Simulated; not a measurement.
# Simulated STM of Fe monolayer on Ni(111), started ferromagnetic

What would an STM show on Fe monolayer on Ni(111), started ferromagnetic at several biases?

Main program and level: unnamed code; plane-wave DFT, PBE, built-in PAW, in the first sound run; inputs show where later runs differ.

### 1. Starting point

The cell holds 10 atoms: 8 Ni and 2 Fe. Its edges and angles: a = 4.978 Å, b = 2.489 Å, c = 25.129 Å, α = 90.0°, β = 90.0°, γ = 60.0°. Vacuum lies along c.

### 2. Relaxation

The structure is relaxed first, because levels and dipoles at a surface follow the positions of the outer atoms.

Input file input.yaml:

```yaml
crystal:
  lattice:
    - [4.9780317396, 0.0, 0.0]
    - [1.2445079349, 2.1555509736, 0.0]
    - [0.0, 0.0, 25.1290917902]
  atoms:
    - { symbol: Ni, position: [0.33333333, 0.66666667, 0.3382533707], spin: 0.7 }
    - { symbol: Ni, position: [0.83333333, 0.66666667, 0.3382533707], spin: 0.7 }
    - { symbol: Ni, position: [0.0, 0.0, 0.4191266853], spin: 0.7 }
    - { symbol: Ni, position: [0.5, 0.0, 0.4191266853], spin: 0.7 }
    - { symbol: Ni, position: [0.16666667, 0.33333333, 0.5], spin: 0.7 }
    - { symbol: Ni, position: [0.66666667, 0.33333333, 0.5], spin: 0.7 }
    - { symbol: Ni, position: [0.33333333, 0.66666667, 0.5808733147], spin: 0.7 }
    - { symbol: Ni, position: [0.83333333, 0.66666667, 0.5808733147], spin: 0.7 }
    - { symbol: Fe, position: [0.0, 0.0, 0.6617466293], spin: 3.0 }
    - { symbol: Fe, position: [0.5, 0.0, 0.6617466293], spin: 3.0 }
magnetization:
  spin_polarized: true
kpoints:
  mp_grid: { grid: [7, 13, 1] }
hamiltonian:
  xc: pbe
scf:
  occupations: { method: fermi_dirac, width: 0.1 }
  convergence: { dr2_threshold: 1.0e-08 }
efield:
  axis: 3
  dipole_correction: true
  ramp_position: 0.97
  ramp_width: 0.06
relax:
  f_tol: 0.015
  max_steps: 90
  constraints: [{ sites: [0, 1, 2, 3] }]
output:
  write_potential: true
  write_density: true
  volumetric_format: npy
```

On the command line:

```sh
> dft run input.yaml --threads 4 --pin off --max-ram 12288MiB --backend cpu --events-out ev --progress --plain --runs-dir out
```

Numbers of over 12 decimals in the logs are rounded to 6 here.

Output:

```text
Warning: crystal.symmetry: narrowed to the stabiliser of the k-point mesh — unitary ops 4 → 2; excluded 2 operations that carry a point of the 7×13×1 mesh (shift [0, 0, 0]) off the mesh (the run samples exactly the mesh kpoints.mp_grid names, as under crystal.symmetry.detect: false, and its converged state has the mesh's symmetry, not the crystal's; ε∞, the Born charges and the force constants of a linear response (`dielectric:` by the response, `phonons.method: dfpt`) are averaged over those of the crystal's operations that the state keeps within a tolerance, where `mesh_tensors`, `unaveraged_element` or `gamma_mean_max_change_ev_ang2` stands beside them; [rest of the remark cut]
Engine: dft, aarch64-unknown-linux-gnu
Pseudopotentials: kind: paw
Pseudopotential: Ni, paw, valence charge 18, recommended cutoff 420 eV (normal), Ni.paw
Pseudopotential: Fe, paw, valence charge 16, recommended cutoff 420 eV (normal), Fe.paw
Functional definition: PBE
  parameter kappa = 0.804
  parameter beta = 0.066725
  exchange = pbe_x(kappa = kappa, mu = beta*pi^2/3)
  correlation = pbe_c(beta = beta)
Crystal: 10 atoms, lattice volume = 269.645 Å³
Basis set: ecut = 420 eV, 5193 PW (Γ), exchange–correlation on 72×36×360 points (8 copies of the dense FFT grid, shifted against one another)
Bands: 113, of which v1, the nominal top of the filled ones, is band 88 counted from 1 (87 counted from 0)
Symmetry: 2 space group operations
k-points: 46 of 91 (time reversal used)
Non-local potential: Ni, projectors of the file, l = 0: 3, l = 1: 2, l = 2: 3, l = 3: 1
Non-local potential: Fe, projectors of the file, l = 0: 3, l = 1: 2, l = 2: 3, l = 3: 1
PAW form: soft (Blöchl's): semilocal exchange-correlation on the pseudo side does not see the compensation charge
PAW one-centre angular grid: Ni, 590 points (default); XC on 64 Gauss nodes
PAW one-centre angular grid: Fe, 590 points (default); XC on 64 Gauss nodes
Initial density: superposition of atomic densities (neutral atoms: chi_scale 0, normalization atom)
Starting moments: Σ|m| = 11.6 μB on 10 of 10 sites
Initial wavefunctions: pseudopotential atomic-orbital guess
Functional: x = pbe(κ = 0.804, μ = 0.219515), c = pbe(β = 0.066725)
SCF iter   1: F=—  HF=-55668.159290 eV  |F-HF|=—  |Δ(HF+E_count)|=         —  Δρ=3.64e-2 (↑1.27e-2 ↓3.64e-2)  dr2=8.61e0  dr2_m=6.87e-1  M=11.470 μB ∫|m|=11.869 μB  β_m=1.00  ethr=3.10e-3  p=-0.000 e·Å  D=-4.30e-8 V/Å  ΔV_dip=0.00 eV  dr2_dipole=9.00e-2  V_vac-E_F(+/−)=7.35/7.35 eV  ⟨swp⟩=9.2  Hψ=50110  notcnv=0  defer=458
Mixer restart at iter 1: flushing history
efield: sawtooth ramp at fractional position 0.9700 (set: `efield.ramp_position`, or a place that a band, a saddle search or an elastic batch's reference lends), width 0.0600; the density the first Hamiltonian is built on has a dipole p = -0.000 e·Å; the dipole correction subtracts the counter field D = -4.30e-8 V/Å, which shifts the + side's vacuum level by +0.00 eV against the − side's; the planar-averaged density in the ramp window peaks in size at 1.7e-5 e/Å³
preconditioner: auto → LDOS  [metal: Δε(μ)=0.002 eV  Ē_g=7.424 eV  σ=0.100 eV  W_gap=0.00  n_scr=60 (ndim 8)  ℏωp=22.2 eV  f_vac=0.542  D(μ)=17.07/eV (n_scr^D=192)]
spin=Collinear: LDOS preconditioning applied to the charge; magnetization (m = ρ↑ − ρ↓) channel mixes plain (no charge-response kernel on spin).
SCF iter   2: F=—  HF=-55668.737387 eV  |F-HF|=—  |Δ(HF+E_count)|=   5.78e-1  Δρ=1.33e-2 (↑1.33e-2 ↓1.08e-2)  dr2=1.47e0  dr2_m=2.33e-2  M=11.242 μB ∫|m|=12.016 μB  β_m=0.32  ethr=3.10e-3  p=-0.004 e·Å  D=-2.36e-3 V/Å  ΔV_dip=0.06 eV  dr2_dipole=6.87e-2  V_vac-E_F(+/−)=6.53/6.47 eV  ⟨swp⟩=2.3  Hψ=17219  notcnv=0  defer=839
density mixer auto → msr1: a metal under ldos (density of states about μ 3.55 of a free-electron gas's, 60 screened modes)
SCF iter   3: F=—  HF=-55671.860043 eV  |F-HF|=—  |Δ(HF+E_count)|=    3.12e0  Δρ=6.05e-3 (↑6.05e-3 ↓5.78e-3)  dr2=3.93e-1  dr2_m=9.50e-3  M=11.175 μB ∫|m|=11.981 μB  β_m=0.48  ethr=8.38e-4  p=-0.008 e·Å  D=-5.52e-3 V/Å  ΔV_dip=0.14 eV  dr2_dipole=4.62e-3  V_vac-E_F(+/−)=6.15/6.01 eV  ⟨swp⟩=2.6  Hψ=16460  notcnv=0  defer=861
SCF iter   4: F=—  HF=-55674.608344 eV  |F-HF|=—  |Δ(HF+E_count)|=    2.75e0  Δρ=8.52e-3 (↑7.66e-3 ↓8.52e-3)  dr2=4.76e-1  dr2_m=4.71e-3  M=10.948 μB ∫|m|=11.857 μB  β_m=0.71  ethr=2.23e-4  p=-0.003 e·Å  D=-2.17e-3 V/Å  ΔV_dip=0.05 eV  dr2_dipole=1.71e-3  V_vac-E_F(+/−)=5.69/5.64 eV  ⟨swp⟩=2.1  Hψ=16910  notcnv=0  defer=891
SCF iter   5: F=—  HF=-55675.907327 eV  |F-HF|=—  |Δ(HF+E_count)|=    1.30e0  Δρ=5.73e-3 (↑4.12e-3 ↓5.73e-3)  dr2=2.00e-1  dr2_m=4.91e-3  M=10.693 μB ∫|m|=11.686 μB  β_m=0.73  ethr=2.23e-4  p=-0.005 e·Å  D=-3.28e-3 V/Å  ΔV_dip=0.08 eV  dr2_dipole=1.44e-2  V_vac-E_F(+/−)=5.32/5.24 eV  ⟨swp⟩=2.2  Hψ=17729  notcnv=0  defer=893
SCF iter   6: F=—  HF=-55676.032498 eV  |F-HF|=—  |Δ(HF+E_count)|=         —  Δρ=4.87e-3 (↑3.00e-3 ↓4.87e-3)  dr2=4.98e-2  dr2_m=2.40e-2  M=10.392 μB ∫|m|=11.398 μB  β_m=0.73  ethr=1.14e-4  p=-0.001 e·Å  D=-6.26e-4 V/Å  ΔV_dip=0.02 eV  dr2_dipole=7.54e-4  V_vac-E_F(+/−)=5.18/5.16 eV  ⟨swp⟩=2.3  Hψ=18312  notcnv=0  defer=913
SCF iter   7: F=—  HF=-55676.034738 eV  |F-HF|=—  |Δ(HF+E_count)|=   2.24e-3  Δρ=2.06e-3 (↑1.32e-3 ↓2.06e-3)  dr2=2.03e-2  dr2_m=1.48e-3  M=10.370 μB ∫|m|=11.382 μB  β_m=0.70  ethr=2.83e-5  p=0.001 e·Å  D=4.06e-4 V/Å  ΔV_dip=-0.01 eV  dr2_dipole=2.52e-4  V_vac-E_F(+/−)=5.11/5.12 eV  ⟨swp⟩=2.5  Hψ=18444  notcnv=0  defer=913
SCF iter   8: F=—  HF=-55676.037094 eV  |F-HF|=—  |Δ(HF+E_count)|=   2.36e-3  Δρ=1.70e-3 (↑1.50e-3 ↓1.70e-3)  dr2=1.84e-2  dr2_m=4.14e-4  M=10.351 μB ∫|m|=11.367 μB  β_m=0.54  ethr=1.15e-5  p=0.001 e·Å  D=7.91e-4 V/Å  ΔV_dip=-0.02 eV  dr2_dipole=9.88e-4  V_vac-E_F(+/−)=5.07/5.09 eV  ⟨swp⟩=2.8  Hψ=23006  notcnv=0  defer=913
SCF iter   9: F=—  HF=-55676.032279 eV  |F-HF|=—  |Δ(HF+E_count)|=   4.81e-3  Δρ=2.72e-4 (↑2.25e-4 ↓2.72e-4)  dr2=3.36e-4  dr2_m=3.89e-5  M=10.341 μB ∫|m|=11.359 μB  β_m=0.57  ethr=1.05e-5  p=0.002 e·Å  D=1.01e-3 V/Å  ΔV_dip=-0.03 eV  dr2_dipole=1.13e-6  V_vac-E_F(+/−)=5.05/5.07 eV  ⟨swp⟩=2.0  Hψ=14557  notcnv=0  defer=913
SCF iter  10: F=—  HF=-55676.032430 eV  |F-HF|=—  |Δ(HF+E_count)|=   1.51e-4  Δρ=1.52e-4 (↑8.94e-5 ↓1.52e-4)  dr2=1.66e-4  dr2_m=8.51e-6  M=10.340 μB ∫|m|=11.360 μB  β_m=0.56  ethr=1.91e-7  p=0.002 e·Å  D=1.42e-3 V/Å  ΔV_dip=-0.04 eV  dr2_dipole=2.07e-5  V_vac-E_F(+/−)=5.04/5.08 eV  ⟨swp⟩=3.1  Hψ=21799  notcnv=0  defer=913
[...]
SCF iter   8: F=—  HF=-55676.036905 eV  |F-HF|=—  |Δ(HF+E_count)|=   4.11e-7  Δρ=1.25e-5 (↑1.08e-5 ↓1.25e-5)  dr2=2.39e-6  dr2_m=1.18e-7  M=10.353 μB ∫|m|=11.382 μB  β_m=0.51  ethr=3.17e-9  p=0.003 e·Å  D=1.81e-3 V/Å  ΔV_dip=-0.05 eV  dr2_dipole=2.15e-7  V_vac-E_F(+/−)=5.02/5.07 eV  ⟨swp⟩=2.7  Hψ=16843  notcnv=0  defer=925
SCF iter   9: F=—  HF=-55676.036905 eV  |F-HF|=—  |Δ(HF+E_count)|=   8.80e-8  Δρ=7.12e-6 (↑7.12e-6 ↓4.01e-6)  dr2=9.08e-7  dr2_m=4.25e-8  M=10.353 μB ∫|m|=11.383 μB  β_m=0.55  ethr=1.36e-9  p=0.003 e·Å  D=1.85e-3 V/Å  ΔV_dip=-0.05 eV  dr2_dipole=2.70e-7  V_vac-E_F(+/−)=5.02/5.07 eV  ⟨swp⟩=2.0  Hψ=14207  notcnv=0  defer=925
SCF iter  10: F=—  HF=-55676.036905 eV  |F-HF|=—  |Δ(HF+E_count)|=   3.87e-8  Δρ=4.00e-6 (↑2.46e-6 ↓4.00e-6)  dr2=4.87e-8  dr2_m=1.99e-8  M=10.353 μB ∫|m|=11.383 μB  β_m=0.57  ethr=5.16e-10  p=0.003 e·Å  D=1.86e-3 V/Å  ΔV_dip=-0.05 eV  dr2_dipole=1.73e-8  V_vac-E_F(+/−)=5.02/5.07 eV  ⟨swp⟩=1.9  Hψ=12564  notcnv=0  defer=925
SCF iter  11: F=—  HF=-55676.036905 eV  |F-HF|=—  |Δ(HF+E_count)|=   4.20e-8  Δρ=2.93e-6 (↑2.93e-6 ↓2.31e-6)  dr2=7.07e-8  dr2_m=3.67e-9  M=10.353 μB ∫|m|=11.383 μB  β_m=0.43  ethr=2.77e-11  p=0.003 e·Å  D=1.89e-3 V/Å  ΔV_dip=-0.05 eV  dr2_dipole=1.33e-8  V_vac-E_F(+/−)=5.02/5.07 eV  ⟨swp⟩=2.7  Hψ=20549  notcnv=0  defer=925
SCF iter  12: F=—  HF=-55676.036905 eV  |F-HF|=—  |Δ(HF+E_count)|=   3.75e-9  Δρ=1.31e-6 (↑1.31e-6 ↓8.05e-7)  dr2=4.06e-8  dr2_m=1.95e-9  M=10.353 μB ∫|m|=11.383 μB  β_m=0.43  ethr=2.77e-11  p=0.003 e·Å  D=1.89e-3 V/Å  ΔV_dip=-0.05 eV  dr2_dipole=1.83e-8  V_vac-E_F(+/−)=5.02/5.07 eV  ⟨swp⟩=2.0  Hψ=14769  notcnv=0  defer=925
SCF iter  13: F=—  HF=-55676.036905 eV  |F-HF|=—  |Δ(HF+E_count)|=   6.05e-9  Δρ=6.56e-7 (↑6.56e-7 ↓4.86e-7)  dr2=5.69e-9  dr2_m=5.26e-10  M=10.353 μB ∫|m|=11.383 μB  β_m=0.47  ethr=2.31e-11  p=0.003 e·Å  D=1.89e-3 V/Å  ΔV_dip=-0.05 eV  dr2_dipole=1.65e-9  V_vac-E_F(+/−)=5.02/5.07 eV  ⟨swp⟩=1.2  Hψ=10439  notcnv=0  defer=925
SCF iter  14: F=—  HF=-55676.036905 eV  |F-HF|=—  |Δ(HF+E_count)|=   6.02e-9  Δρ=1.47e-6 (↑5.41e-7 ↓1.47e-6)  dr2=2.14e-8  dr2_m=7.61e-10  M=10.353 μB ∫|m|=11.383 μB  β_m=0.44  ethr=3.23e-12  p=0.003 e·Å  D=1.89e-3 V/Å  ΔV_dip=-0.05 eV  dr2_dipole=1.91e-9  V_vac-E_F(+/−)=5.02/5.07 eV  ⟨swp⟩=2.1  Hψ=15333  notcnv=0  defer=925
SCF iter  15: F=—  HF=-55676.036905 eV  |F-HF|=—  |Δ(HF+E_count)|=  9.90e-10  Δρ=1.45e-6 (↑4.47e-7 ↓1.45e-6)  dr2=1.87e-8  dr2_m=7.83e-10  M=10.353 μB ∫|m|=11.383 μB  β_m=0.42  ethr=3.23e-12  p=0.003 e·Å  D=1.89e-3 V/Å  ΔV_dip=-0.05 eV  dr2_dipole=1.95e-10  V_vac-E_F(+/−)=5.02/5.07 eV  ⟨swp⟩=1.1  Hψ=10407  notcnv=0  defer=925
SCF iter  16: F=-55676.036905 eV  HF=-55676.036905 eV  |F-HF|=4.85e-9  |Δ(HF+E_count)|=  3.64e-10  Δρ=7.15e-7 (↑2.45e-7 ↓7.15e-7)  dr2=4.61e-9  dr2_m=1.77e-10  M=10.353 μB ∫|m|=11.383 μB  ethr=3.23e-12  p=0.003 e·Å  D=1.89e-3 V/Å  ΔV_dip=-0.05 eV  dr2_dipole=8.14e-10  V_vac-E_F(+/−)=5.02/5.07 eV  ⟨swp⟩=6.0  Hψ=53918  notcnv=0
SCF 3 converged in 16 iterations: F = -55676.036905 eV  dr2 = 4.61e-9
relax step   3: F+E_penalty+E_count = -55676.03690494 eV  Δ(F+E_penalty+E_count) = -1.484e-3 eV  max|allowed force component| = 9.493e-3 eV/Å  Δτ_max = 0.0162 Å  (16 SCF iters, accepted)
NSCF: frozen V_eff on 46 k-points
the band table was solved once a step of the walk had ended and its energy, with any forces and stress, was formed, with the checks that follow a solve (54976 applications of the Hamiltonian). They found nothing against the state; the energy, forces and stress were not computed again (output.eigenvalues in the input reference)
WARN: The output density's exchange-correlation potential varies sharply where the density is thin. Do not read a vacuum level from v_tot or v_xc, or from such a field of the output density. On a cell that repeats whose density bears no net charge and no dipole along the vacuum's axis use v_es (v_loc + v_h of the components); under efield.dipole_correction with no amplitude use v_es + v_field, which holds any externa [...]
SCF converged after 16 iterations
Magnetization: 10.3534 μB (93.1767 up, 82.8233 down)
Absolute magnetization: 11.3891 μB (∫|ρ↑−ρ↓|, with the PAW one-centre terms)
Spin contamination: 0.2100 ħ² per cell (⟨S²⟩ above its minimum at these occupations)
Per-site moments (μB) at R_I (Å): [(0.710493, 1.026719), (0.710493, 1.026719), (0.702253, 1.025136), (0.702253, 1.025136), (0.631486, 1.025136), (0.631486, 1.025136), (0.718517, 1.026719), (0.718517, 1.026719), (2.579241, 1.026719), (2.579241, 1.026719)]
Free energy (F): -55676.036905 eV
Harris-Foulkes:  -55676.036905 eV  (|F-HF|=4.85e-9)
Internal energy: -55675.524840 eV  (E = F + TS)
E sigma→0 (E₀):  -55675.780873 eV
Entropy (-TS):   -0.512065 eV (-51.206 meV/atom)
Fermi energy:    4.526008 eV
Dipole field:    D = 0.001855 V/Å  (p = 0.002764 e·Å, saw-weighted, corrected)
Work function:   Φ+ = 5.0225 eV   Φ− = 5.0691 eV
Levels:          The Fermi level and band energies are counted from a zero that moves with the ramp; work functions are not
--- Per-component energies (eV) ---
  E_band       = -5098.513700
  E_kinetic    = 2951.809448
  E_local      = -431956.821952  (includes V_loc(G=0)·N_el)
  E_nonlocal   = 5533.449101
  E_hartree    = 212178.460028
  E_xc         = -908.138371
  E_vxc        = -1170.074983  (∫ρ·V_xc dr)
  E_paw        = -15778.580948  (= ΣΔE_a)
  E_vpaw       = -4813.847569  (= ΣTr[D̂ρ^β])
  E_aug_tail   = 0.006120  (compensation charges beyond the density's cutoff)
  E_efield     = 0.000003  (sawtooth field / dipole correction)
  E_vefield    = 0.027027  (∫n·V_field dr)
  E_ewald      = 172304.291731
  E_smearing   = -0.512065  (= −TS)
  E_closure    = 0.000000  (closes the sum)
  Σ components = -55676.036905   (vs F -55676.036905, Δ=0.00e0)
--- Forces (eV/Å), atoms counted from 1 ---
  atom   1  Ni     0.00033685    -0.00086912     0.14913760
  atom   2  Ni     0.00033685    -0.00086912     0.14913760
  atom   3  Ni     0.00004381     0.00018555    -0.14839900
  atom   4  Ni     0.00004381     0.00018555    -0.14839900
  atom   5  Ni    -0.00011675     0.00014888    -0.00479626
  atom   6  Ni    -0.00011675     0.00014888    -0.00479626
  atom   7  Ni    -0.00042947     0.00074359     0.00949257
  atom   8  Ni    -0.00042947     0.00074359     0.00949257
  atom   9  Fe     0.00016549    -0.00020876    -0.00542075
  atom  10  Fe     0.00016549    -0.00020876    -0.00542075
  max |Σ_I F_I| component: 2.83e-5 eV/Å
--- Band table (eV; the first three rows and the last of 92) ---
  k-point 0 ↑: bands = [... 84 lower, 3.7354, 3.8665, 3.8790, 3.8832, 3.8964, 3.8982, 3.9195, 3.9353, ... 21 higher]
  k-point 1 ↑: bands = [... 84 lower, 3.5842, 3.7368, 3.7626, 3.7728, 3.8258, 3.8366, 3.9016, 3.9252, ... 21 higher]
  k-point 2 ↑: bands = [... 84 lower, 3.4642, 3.4973, 3.5360, 3.6447, 3.7404, 3.8877, 3.9146, 3.9250, ... 21 higher]
  k-point 45 ↓: bands = [... 84 lower, 4.2671, 4.2861, 4.4806, 4.4875, 4.6001, 4.6055, 4.9888, 5.0136, ... 21 higher]
--- Relaxed structure (3 steps of the walk, 3 accepted, 0 SCFs on fresh bases) ---
  F+E_penalty+E_count = -55676.03690494 eV   max|allowed force component| = 9.493e-3 eV/Å
  atoms:
    - { symbol: Ni, position: [0.33333333, 0.66666667, 0.338253] }
    - { symbol: Ni, position: [0.833333, 0.666667, 0.338253] }
    - { symbol: Ni, position: [0.0, 0.0, 0.419127] }
    - { symbol: Ni, position: [0.5, 0.0, 0.419127] }
    - { symbol: Ni, position: [0.166269, 0.334145, 0.499862] }
    - { symbol: Ni, position: [0.666269, 0.334145, 0.499862] }
    - { symbol: Ni, position: [0.332713, 0.667965, 0.581815] }
    - { symbol: Ni, position: [0.832713, 0.667965, 0.581815] }
    - { symbol: Fe, position: [-0.000526896, 0.00114911, 0.662943] }
    - { symbol: Fe, position: [0.499473, 0.00114911, 0.662943] }
```

The job ended after 7.9 min (4 threads of Arm Neoverse V2, shared host; peak memory 3 GiB; 31 min of CPU time).

The steps of the relaxation:

| step | energy less that of the first step (eV) | largest force component (eV/Å) |
| --- | --- | --- |
| 1 | 0.0000 | 0.1610 |
| 2 | -0.0030 | 0.0955 |
| 3 | -0.0045 | 0.0095 |

The atoms that moved most (Å):

| atom | dx | dy | dz | length |
| --- | --- | --- | --- | --- |
| Fe9 | -0.001 | 0.002 | 0.030 | 0.030 |
| Fe10 | -0.001 | 0.002 | 0.030 | 0.030 |
| Ni7 | -0.001 | 0.003 | 0.024 | 0.024 |
| Ni8 | -0.001 | 0.003 | 0.024 | 0.024 |

Numbers from this step:

* energy at zero smearing: -55675.7809 eV
* total moment: 10.35 μB
* work function, upper face: 5.022 eV
* work function, lower face: 5.069 eV
* dipole along the normal: 0.002764 e·Å
* step between the vacuum levels: -0.04661 eV

Site moment by atom:

| atom | site moment (μB) |
| --- | --- |
| Ni1 | 0.71 |
| Ni2 | 0.71 |
| Ni3 | 0.70 |
| Ni4 | 0.70 |
| Ni5 | 0.63 |
| Ni6 | 0.63 |
| Ni7 | 0.72 |
| Ni8 | 0.72 |
| Fe9 | 2.58 |
| Fe10 | 2.58 |

The relaxation took 3 steps and lowered the energy by 0.0045 eV; the largest force on the free atoms ends at 0.0095 eV/Å.

The work function of the upper face is 5.02 eV.

(Part 1 of 4 ends here.)

[Logs are printed without paths, hosts, clocks, repeated set-up lines and the standing remarks that a program may print on its own settings, such as how far it seeks lower states.]

[Hosts, paths, dates, database ids (printed as entryN), source tags and the programs' standing remarks are cut or masked in the printed files.]
